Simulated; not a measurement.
# NaF in CaO: predicting the transmission of holes through a thicker layer

How it was computed: unnamed code, plane waves with PAW datasets, PBE. A layer of NaF (rock salt 001) is set into CaO (rock salt 001), which serves as both leads, on a net of side 3.369 Å (strains of −1.4 % for the lead and +1.4 % for the layer, against typed lattice constants near PBE's), with spacings from relaxations of each crystal; the joins are as laid, not relaxed. T is the transmission of one spin for holes 0.15 eV into the lead's valence band (from the first grid energy with a channel), at the zone centre across the current, summed over the channels open there; d is the cell's length less the lead's stretch. The valence offset, layer less lead, is −3.34 eV between the band edges, whatever their valley.

Runs in hand:

| stack (planes) | d (Å) | T |
| --- | --- | --- |
| CaO 8 / NaF 2 | 4.72 | 0.0136 |
| CaO 8 / NaF 3 | 7.05 | 1.22e−3 |
| CaO 8 / NaF 5 | 11.72 | 9.85e−6 |

**Question.** A further stack, CaO 8 / NaF 7, has d = 16.39 Å. Fit T ∝ exp(−βd) to the rows shown and predict its T.

Working: Take y = ln T: −4.30, −6.71 and −11.53. The means are d = 7.83 Å and y = −7.51; Σ(Δd Δy) = −26.23 and Σ(Δd)² = 25.41, so the slope is −1.032 Å⁻¹ (β = 1.032 Å⁻¹). At d = 16.39 Å, y = −7.51 − 1.032 × 8.56 = −16.35, or T = 7.94e−8.

Check: The run gave T = 8.04e−8. The prediction is 0.987 times that, a miss under 10 %.

**Limits.** The energy is tied to a grid of 0.09 eV, and to each cell's own Fermi level, so its depth in the band drifts by up to a step between stacks, which bends ln T. Semilocal functionals make gaps too small, often by an eV or more, which enters masses, offsets and β. No spin-orbit coupling. Series are chosen for lead steps under 40 meV (30 for wells), a barrier that blocks and a steady trend in the rows shown; the data set holds 236 series of this kind, and not all pass.

Measured cost of this study's runs, whether or not they are used above (PBE), all on 4 threads of Arm Neoverse V2, shared host:

| run | formula | atoms | k-mesh | cutoff | runs | wall time |
| --- | --- | --- | --- | --- | --- | --- |
| cell relaxation | CaO | 4 | 8×8×6 | 420 eV | 1 | 1.8 s |
| SCF and bands | CaO | 4 | 8×8×6 | 420 eV | 1 | 1.6 s |
| cell relaxation | NaF | 4 | 8×8×6 | 420 eV | 1 | 1.9 s |
| SCF and bands | NaF | 4 | 8×8×6 | 420 eV | 1 | 1.2 s |
| SCF and transmission | NaCa4O4F | 20 | 8×8×1 | 420 eV | 1 | 9.3 s |
| SCF and transmission | Na3Ca8O8F3 | 22 | 8×8×1 | 420 eV | 1 | 14 s |
| SCF and transmission | Na5Ca8O8F5 | 26 | 8×8×1 | 420 eV | 1 | 20 s |
| SCF, transmission and DOS | Na7Ca8O8F7 | 30 | 8×8×1 | 420 eV | 2 | 26 to 29 s each |
| align-bands (post-processing) | Na7Ca8O8F7 | 30 | – | – | 1 | 0.07 s |
| relaxation of atoms | Na7Ca8O8F7 | 30 | 8×8×1 | 420 eV | 1 | 36 s |
